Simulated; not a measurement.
## 1T-ZrS2 under arsenene, AC: dipole of the cell against applied field, fitted and tested on a withheld row

System: 1T-ZrS2 under arsenene, AC, 2 S, 1 Zr and 2 As in the cell. Cell as run: a = 3.613, b = 3.613, c = 25.782 Å, angles 90.0, 90.0, 120.0°, 5 atoms. From the study “Stack of 1T-ZrS2 under arsenene, shifted by two thirds of the diagonal in a perpendicular field”.

Method: plane-wave DFT, PBE-D3(BJ), built-in PAW; response to a field along the normal, atoms held. Semilocal functionals give gaps that are too small, and excitons are not included. The field series itself is without spin-orbit coupling.

Computed values, one withheld:

| applied field (V/Å) | dipole of the cell (e·Å) |
| --- | --- |
| -0.3 | -0.1467 |
| -0.1 | -0.0307 |
| 0 | 0.0276 |
| 0.1 | ? |
| 0.5 | 0.3245 |

What dipole of the cell should the row at applied field = 0.1 V/Å hold? Fit a suitable law to the other rows.

**Law.** In a weak field the induced dipole is proportional to the field, so the points should lie on a straight line whose intercept is the permanent dipole. In symbols, p = c0 + c1 F, with dipole of the cell in e·Å.

**Fit.** Least squares on 4 rows: the means are 0.025 for F and 0.043675 for the value; the sums about the means are Sxx = 0.3475 and Sxy = 0.204962. So c1 = Sxy/Sxx = 0.58982 and c0 = 0.043675 − c1 × 0.025 = 0.028929.

| applied field (V/Å) | computed | fit | computed − fit |
| --- | --- | --- | --- |
| -0.3 | -0.1467 | -0.14802 | 0.00132 |
| -0.1 | -0.0307 | -0.03005 | -0.00065 |
| 0 | 0.0276 | 0.02893 | -0.00133 |
| 0.5 | 0.3245 | 0.32384 | 0.00066 |

The slope, 0.59 e Å²/V, is the response of the cell; times 14.40 eV Å it is a polarisability volume α of 8.49 Å³. Over the cell's area of 11.3 Å², 4πα/A = 9.44 Å, which in a slab model is d (1 − 1/ε).

**Prediction.** At applied field = 0.1 V/Å the law predicts 0.08791 e·Å. The computed value is 0.0862 e·Å, 0.00171 below the prediction (1.9 % of it). The row lies between fitted rows, so this is an interpolation. The miss is 1.6 times the rms residual of the fit, 0.00104.

Measured cost of this study's runs, whether or not they are used above (PBE-D3(BJ), ZrAs2S2, 5 atoms, k-mesh 18×18×1, cutoff 420 eV), all on 4 threads of Arm Neoverse V2, shared host:

| run | runs | wall time |
| --- | --- | --- |
| SCF, bands and DOS | 2 | 28 s each |
| SCF and bands | 3 | 17 s each |

[Hosts, paths, dates, database ids (printed as entryN), source tags and the programs' standing remarks are cut or masked in the printed files.]

[Maps of the electrostatic potential energy from the program leave out the sawtooth potential of an applied field or a dipole correction, so their vacuum need not be flat; planar profiles and work functions include it.]
